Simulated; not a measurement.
Records of electronic-structure calculations.

CaI2 monolayer (1T): from the cell to its phonons. The cell holds 3 atoms: 1 Ca and 2 I. Cell: a = 4.346 Å, b = 4.346 Å, c = 30.400 Å, α = 90.0°, β = 90.0°, γ = 120.0°. Vacuum lies along c. The calculation used DFT LDA, scalar-relativistic, plane waves, PAW; PAW set soft_1, with cutoff 420 eV, 6×6×1 k-mesh, 3×3×1 q-mesh, fixed occupations, PAW set soft 1 in one of its runs. The space group after relaxation (within 0.01 Å) is P-3m1. The area per atom is 5.45 Å², the gap on the k-mesh is 3.54 eV and the highest optical mode at the zone centre (no LO-TO term) is 235 cm⁻¹. The lowest optical zone-centre mode is 71.5 cm⁻¹. The largest Born charge (third of the trace) is 1.75 e. The lowest mode on the q mesh (acoustic modes at Γ apart) is 27.2 cm⁻¹, the highest frequency on the path or at a solved wavevector is 235 cm⁻¹ and the imaginary modes on the 3×3×1 q mesh are none. It took 4 runs, 13 min in all on 4 threads of Arm Neoverse N1, shared host (the runs of this entry). The structure is a minimum as far as tested: no mode is imaginary at the 3 irreducible wavevectors of the 3×3×1 mesh, and the softest away from the acoustic zeros lies at 27 cm⁻¹. Without the field, the optical modes at Γ span 71 to 235 cm⁻¹. Values taken over the cell's volume include its vacuum. The program's warnings: phonon interpolation lacks quadrupole term, symmetry narrowed by fft grid and vibrations at or below zero. In a sheet or slab the interpolated bending branch near Γ is rough, since the rotational sum rule isn't imposed. Spin-orbit coupling is left out, which can matter for the heavy elements here. The PAW files were made for PBE and serve the other functionals too. The starting cell was built on a prototype and not taken from a measurement. These are harmonic frequencies at zero temperature: anharmonic shifts, linewidths and thermal expansion are left out.

```xyz
3
Lattice="4.3461 0.0000 0.0000 -2.1731 3.7638 0.0000 0.0000 0.0000 30.4000" Properties=species:S:1:pos:R:3
Ca    0.0000    0.0000   10.0000
I     0.0000    2.5092   11.7528
I     2.1731    1.2546    8.2472
```

[Logs are printed without paths, hosts, clocks, repeated set-up lines and the standing remarks that a program may print on its own settings, such as how far it seeks lower states.]

[Hosts, paths, dates, database ids (printed as entryN), source tags and the programs' standing remarks are cut or masked in the printed files.]
